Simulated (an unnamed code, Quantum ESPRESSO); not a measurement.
# STM maps of antimonene, 1 layer, part 2 of 4

What would a tunnelling microscope show on antimonene, 1 layer at either bias?

Quantum ESPRESSO 7.5; plane-wave DFT, LDA, GBRV ultrasoft pseudopotentials; geometry and cross-check by the unnamed code with PAW datasets.

So far: The starting structure; Relaxation with the unnamed code; Self-consistent run.

## 4. Potential by pp.x

The electrostatic potential (plot_num = 11) is written and averaged over planes.

File pot.in:

```
&inputpp
  prefix = 'scf'
  outdir = './out'
  filplot = 'pot.dat'
  plot_num = 11
/
```

Started as:

```sh
$ OMP_NUM_THREADS=1 mpirun -n 2 pp.x -in pot.in > pot.out
```

The log of the run:

```text
[banner, memory and clock lines left out]
Program POST-PROC v.7.5 starts

          URL

     ./out/scf.save/

     IMPORTANT: XC functional enforced from input :
     Exchange-correlation= PZ
                           (   1   1   0   0   0   0   0)
     Any further DFT definition will be discarded
     Please, verify this is what you really want

     negative rho (up, down):  2.730E-04 0.000E+00

     Calling punch_plot, plot_num =  11
     Writing data to file  pot.dat
     Message from routine chdens:
     namelist plot not found or invalid, exiting
```

Hardware: 2 MPI ranks of Arm Neoverse V2, shared host.

This step gave:

- slope of the potential above: 1.24e-4 eV/Å
- upper vacuum line continued to the top atoms, over the Fermi level: 4.481 eV
- slope of the potential below: -9.73e-5 eV/Å
- lower vacuum line continued to the bottom atoms, over the Fermi level: 4.481 eV
- vacuum level at the upper face over a Fermi level inside the gap: 4.481 eV
- vacuum level at the lower face over a Fermi level inside the gap: 4.481 eV

Electrostatic potential energy of an electron; zero at the Fermi level, which the smearing puts inside the gap. The potential energy, planar mean by z:

z (Å), potential energy, planar mean (eV) and a bar from the least value:
```
        0        4.5 ##############################
        1        4.5 ##############################
        2        4.5 ##############################
        3        4.5 ##############################
        4        4.5 ##############################
        5        4.5 ##############################
        6        4.3 ##############################
        7        1.4 ########################
        8      -10.1 
        9       -6.0 #########
       10       -7.4 ######
       11        3.2 ###########################
       12        4.4 ##############################
       13        4.5 ##############################
       14        4.5 ##############################
       15        4.5 ##############################
       16        4.5 ##############################
       17        4.5 ##############################
```

The vacuum is flat to 0.1 meV/Å, so its level is well defined. Inside the slab the curve depends on the local part of the pseudopotentials; only the vacuum level has a meaning of its own.

## 5. Non-self-consistent run on a denser mesh

An energy window needs more k-points and empty bands than the ground state, and tightly converged tails in the vacuum.

File nscf.in:

```
&control
  prefix = 'nscf'
  outdir = './out'
  pseudo_dir = './pseudo'
  calculation = 'nscf'
/
&system
  ibrav = 0
  nat = 2
  ntyp = 1
  ecutwfc = 40
  ecutrho = 200
  occupations = 'smearing'
  smearing = 'gaussian'
  degauss = 0.01
  nbnd = 22
/
&electrons
  conv_thr = 1e-09
  mixing_beta = 0.4
  electron_maxstep = 120
  mixing_mode = 'local-TF'
  diago_full_acc = .true.
/
ATOMIC_SPECIES
  Sb  121.7600  sb_lda_v1.4.uspp.F.UPF
CELL_PARAMETERS angstrom
  4.12000000000468 0.00000000000000 0.00000000000000
  -2.06000000000234 3.56802466359594 0.00000000000000
  0.00000000000000 0.00000000000000 17.65000000000000
ATOMIC_POSITIONS crystal
  Sb  0.666666666667 0.333333333333 0.453673291709
  Sb  0.333333333333 0.666666666667 0.546326708291
K_POINTS automatic
  18 18 1 0 0 0
```

Started as:

```sh
$ cp -r out/scf.save out/nscf.save
$ cp out/scf.xml out/nscf.xml
$ OMP_NUM_THREADS=1 mpirun -n 2 pw.x -nk 1 -in nscf.in > nscf.out
```

The log of the run:

```text
[banner, memory and clock lines left out]
Program PWSCF v.7.5 starts
[citation notice left out]

[...]
Message from routine setup:
[...]
bravais-lattice index     =            0
     lattice parameter (alat)  =       7.7857  a.u.
     unit-cell volume          =    1750.9203 (a.u.)^3
     number of atoms/cell      =            2
     number of atomic types    =            1
     number of electrons       =        30.00
     number of Kohn-Sham states=           22
     kinetic-energy cutoff     =      40.0000  Ry
     charge density cutoff     =     200.0000  Ry
     Exchange-correlation=  SLA  PZ   NOGX NOGC
                           (   1   1   0   0   0   0   0)

[...]
PseudoPot. # 1 for Sb read from file:
     ./pseudo/sb_lda_v1.4.uspp.F.UPF
     Pseudo is Ultrasoft + core correction, Zval = 15.0
     Generated by new atomic code, or converted to UPF format
     Using radial grid of  891 points,  6 beta functions with:
                l(1) =   0
                l(2) =   0
                l(3) =   1
                l(4) =   1
                l(5) =   2
                l(6) =   2
     Q(r) pseudized with  8 coefficients,  rinner =    1.350   1.350   1.350
                                                       1.350   1.350

     atomic species   valence    mass     pseudopotential
     Sb               15.00   121.76000     Sb( 1.00)

     12 Sym. Ops., with inversion, found

[...]
number of k points=    37  Gaussian smearing, width (Ry)=  0.0100
[...]
Dense  grid:    83725 G-vectors     FFT dimensions: (  36,  36, 160)

     Smooth grid:    59931 G-vectors     FFT dimensions: (  32,  32, 135)

     The potential is recalculated from file :
     ./out/nscf.save/charge-density

     negative rho (up, down):  2.730E-04 0.000E+00
     Starting wfcs are   18 randomized atomic wfcs +    4 random wfcs

     Band Structure Calculation
     Davidson diagonalization with overlap

     ethr =  3.33E-12,  avg # of iterations = 45.9

     End of band structure calculation

          k = 0.0000 0.0000 0.0000 (  7477 PWs)   bands (ev):

   -30.1967 -30.1967 -30.1216 -30.1216 -30.0821 -30.0149 -30.0149 -29.9827
   -29.9367 -29.9367 -13.0729  -8.1506  -2.3435  -1.7557  -1.7557  -0.2856
     1.0153   1.0153   2.7602   2.8497   3.8479   4.6602

          k = 0.0000 0.0642 0.0000 (  7473 PWs)   bands (ev):

   -30.1965 -30.1951 -30.1214 -30.1206 -30.0816 -30.0155 -30.0149 -29.9831
   -29.9385 -29.9368 -13.0402  -8.1497  -2.3286  -2.1453  -1.8339   0.0414
     0.9277   1.0911   2.8037   2.8887   3.8887   4.6976

[...]
the Fermi energy is    -1.2054 ev
     (compare with:    -1.1530 eV, computed in scf)

[...]
```

This step gave:

| Item | Value |
| --- | --- |
| Fermi energy | -1.205 eV |

## 6. Image for the window -1 to 0 eV

plot_num = 10 sums |ψ|² between emin and emax. In the Tersoff-Hamann picture the current is taken as proportional to this sum, best at low bias; filled states show at negative sample bias.

File ildos0.in:

```
&inputpp
  prefix = 'nscf'
  outdir = './out'
  filplot = 'ildos0.dat'
  plot_num = 10
  emin = -2.2054
  emax = -1.2054
/
```

Started as:

```sh
$ OMP_NUM_THREADS=1 mpirun -n 2 pp.x -in ildos0.in > ildos0.out
```

The log of the run:

```text
[banner, memory and clock lines left out]
Program POST-PROC v.7.5 starts

          URL

     ./out/nscf.save/

     IMPORTANT: XC functional enforced from input :
     Exchange-correlation= PZ
                           (   1   1   0   0   0   0   0)
     Any further DFT definition will be discarded
     Please, verify this is what you really want

     negative rho (up, down):  2.730E-04 0.000E+00

     Calling punch_plot, plot_num =  10
     Writing data to file  ildos0.dat
     Message from routine chdens:
     namelist plot not found or invalid, exiting
```

This step gave:

| Item | Value |
| --- | --- |
| corrugation, -1 to 0 eV, current set at 2.5 Å | 0.4387 Å |
| corrugation, -1 to 0 eV, current set at 3.5 Å | 0.1189 Å |
| decay constant κ of the states from -1 to 0 eV (the density falls as exp(−2κz)) | 1.210 Å⁻¹ |

Window -1 to 0 eV. Table of planar mean of the window's density by height over the top atom:

| height over the top atom (Å) | planar mean of the window's density (e/Å³) |
| --- | --- |
| 1.50 | 1.5e-4 |
| 1.70 | 7.9e-5 |
| 1.90 | 4.3e-5 |
| 2.10 | 2.4e-5 |
| 2.30 | 1.3e-5 |
| 2.50 | 7.8e-6 |
| 2.70 | 4.6e-6 |
| 2.90 | 2.8e-6 |
| 3.10 | 1.7e-6 |
| 3.30 | 1.0e-6 |
| 3.50 | 6.5e-7 |
| 3.70 | 4.1e-7 |
| 3.90 | 2.6e-7 |
| 4.10 | 1.6e-7 |
| 4.30 | 1.0e-7 |
| 4.50 | 6.2e-8 |
| 4.70 | 3.9e-8 |
| 4.90 | 2.5e-8 |

Density over a1 and a2. Window -1 to 0 eV about the Fermi level; constant height, 2.5 Å over the top atom.

Ten even steps from '0' (0.44 × 1e-5 e/Å³) to '9' (1.13 × 1e-5 e/Å³), each cell a mean:
```
000112334567889999999987765432210000
001223456788999999999988765432210000
112345677888888888888888765432210000
123567788887766667778888765432110001
345678888765544455678888765432100012
456788877543222345678888765321101123
578888865421112345788887654321111234
789998764321112457899987653211112345
899998754322234678999876542211123457
999998755444557899999865432111234578
999998766666788999998654321112345678
999998877778899999876543211112345678
899988888888999887654322111122345678
788888888888877665433211111122345567
667777777766655443221111111112334455
555566655554433222111111111112223344
334444443332222111111111111111122223
222222222111111112222222222111111112
111111111111112233344444332211111111
000000000111233455566655443221100000
000000011223455677777776544322110000
000001122345667889998887654332110000
```
Columns: a1 from 0 to 0.972; rows upwards: a2 from 0 to 0.972.

Tip height over the top atom over a1 and a2. Window -1 to 0 eV about the Fermi level; constant current, set by the mean density at 2.5 Å.

Ten even steps from '0' (2.19 Å) to '9' (2.63 Å), each cell a mean:
```
001234567788999999999999887665432100
123456778899999999999999887765432100
234567889999999999999999887765432111
456788899998888888899999887765321123
567889999887766677889999887654321234
678899998776544567889999887653222345
789999987654334567899999876543223457
899999876543335678999998876543334577
999999876544567889999998765433345778
999999877666778999999987654333456789
999999888778899999999876544334567889
999999988899999999988765433344567899
999999999999999998877654333345667889
899999999999998887765433222345567788
888888888888877765543322222344566777
777778777777665544433322223334455667
666666666555444333333333333333344555
445555444333333344455555444333333344
333333322222334455666666655433222223
111111112233456677788777765543221111
000011123455677888999888776544321100
000112345667888999999998877654322100
```
Columns: a1 from 0 to 0.972; rows upwards: a2 from 0 to 0.972.

Density over a1 and a2. Window -1 to 0 eV about the Fermi level; constant height, 3.5 Å over the top atom.

Values in units of 1e-7 e/Å³, 12 rows by 16 columns, each cell a mean:
```
5.9 6.1 6.3 6.6 6.8 6.9 7.1 7.1 7.1 7.0 6.9 6.7 6.4 6.1 6.1 5.8
6.1 6.4 6.6 6.9 6.9 7.0 6.9 7.0 6.9 6.9 6.9 6.7 6.4 6.1 5.9 5.9
6.4 6.8 6.9 6.9 6.8 6.6 6.5 6.6 6.8 6.9 6.9 6.8 6.4 6.1 6.0 6.2
6.8 6.9 7.0 6.7 6.5 6.3 6.4 6.6 6.9 7.0 6.9 6.6 6.3 6.0 6.2 6.3
7.0 7.1 6.9 6.6 6.4 6.4 6.5 6.9 7.1 7.0 6.8 6.4 6.2 6.2 6.3 6.6
7.1 7.1 6.9 6.7 6.7 6.7 6.9 7.1 7.1 7.0 6.5 6.3 6.2 6.3 6.6 7.0
7.0 7.1 7.0 6.9 6.9 7.0 7.1 7.1 6.9 6.6 6.4 6.2 6.3 6.5 6.7 7.0
6.9 6.9 6.9 6.9 6.9 6.9 6.8 6.6 6.5 6.3 6.2 6.2 6.3 6.4 6.6 6.7
6.6 6.7 6.6 6.6 6.6 6.5 6.3 6.3 6.3 6.2 6.2 6.2 6.2 6.3 6.3 6.4
6.2 6.2 6.2 6.1 6.2 6.1 6.2 6.3 6.3 6.4 6.3 6.3 6.2 6.1 6.1 6.2
6.0 6.0 5.9 6.0 6.0 6.2 6.4 6.5 6.7 6.7 6.6 6.3 6.3 6.0 6.0 5.9
5.9 5.9 6.0 6.1 6.4 6.6 6.8 7.0 7.1 7.0 6.8 6.6 6.3 6.1 5.9 5.8
```
Columns: a1 from 0 to 0.972; rows upwards: a2 from 0 to 0.972.

Tip height over the top atom over a1 and a2. Window -1 to 0 eV about the Fermi level; constant current, set by the mean density at 3.5 Å.

Values in Å, 12 rows by 16 columns, each cell a mean:
```
3.453 3.463 3.482 3.502 3.517 3.527 3.534 3.535 3.538 3.528 3.526 3.511 3.492 3.470 3.461 3.448
3.469 3.490 3.508 3.525 3.522 3.523 3.520 3.524 3.521 3.523 3.526 3.513 3.494 3.474 3.459 3.460
3.493 3.513 3.524 3.521 3.514 3.503 3.499 3.505 3.516 3.521 3.524 3.513 3.491 3.468 3.465 3.473
3.515 3.527 3.524 3.511 3.499 3.479 3.488 3.504 3.518 3.526 3.526 3.505 3.482 3.465 3.475 3.488
3.530 3.534 3.521 3.505 3.487 3.486 3.496 3.517 3.532 3.531 3.517 3.491 3.476 3.479 3.485 3.508
3.540 3.529 3.522 3.509 3.509 3.509 3.520 3.534 3.538 3.525 3.500 3.485 3.479 3.486 3.503 3.526
3.534 3.534 3.525 3.521 3.521 3.525 3.535 3.533 3.522 3.506 3.487 3.478 3.481 3.498 3.511 3.527
3.527 3.526 3.527 3.526 3.524 3.526 3.518 3.505 3.495 3.483 3.478 3.473 3.481 3.490 3.503 3.513
3.502 3.509 3.507 3.506 3.502 3.496 3.486 3.485 3.481 3.473 3.472 3.475 3.478 3.487 3.486 3.494
3.478 3.478 3.478 3.473 3.475 3.471 3.476 3.486 3.486 3.490 3.486 3.487 3.480 3.473 3.468 3.473
3.462 3.457 3.461 3.463 3.467 3.477 3.488 3.498 3.510 3.511 3.503 3.488 3.480 3.463 3.464 3.461
3.453 3.449 3.462 3.467 3.494 3.505 3.517 3.529 3.535 3.531 3.517 3.502 3.484 3.471 3.459 3.449
```
Columns: a1 from 0 to 0.972; rows upwards: a2 from 0 to 0.972.

Density of the states in the window in the ca plane at fractional y = 0.333, with atoms of Sb within 0.2 Å of it.

Ten steps, logarithmic in the rise over the least value, from '0' (0.00 × 1e-2 Å⁻³) to '9' (1.49 × 1e-2 Å⁻³), each cell a mean:
```
00000000000000002467888765321000000000000000
00000000000000002466677653210000000000000000
00000000000000001245955432100000000000000000
00000000000000001236955432100000000000000000
00000000000000002466777653210000000000000000
00000000000000002467888765320000000000000000
00000000000000001356777776421000000000000000
00000000000000000124566776431000000000000000
00000000000000000123456776431000000000000000
00000000000000001346677776421000000000000000
```
Columns run along c (17.6 Å), rows up along a (4.1 Å). Atoms in or near the plane, at fractional coordinates: Sb at (0.45, 0.67).

[end of part 2 of 4]

[Logs are printed without paths, hosts, clocks, repeated set-up lines and the standing remarks that a program may print on its own settings, such as how far it seeks lower states.]

[Hosts, paths, dates, database ids (printed as entryN), source tags and the programs' standing remarks are cut or masked in the printed files.]

[Maps of the electrostatic potential energy from the unnamed code leave out the sawtooth potential of an applied field or a dipole correction, so their vacuum need not be flat; planar profiles and work functions include it.]
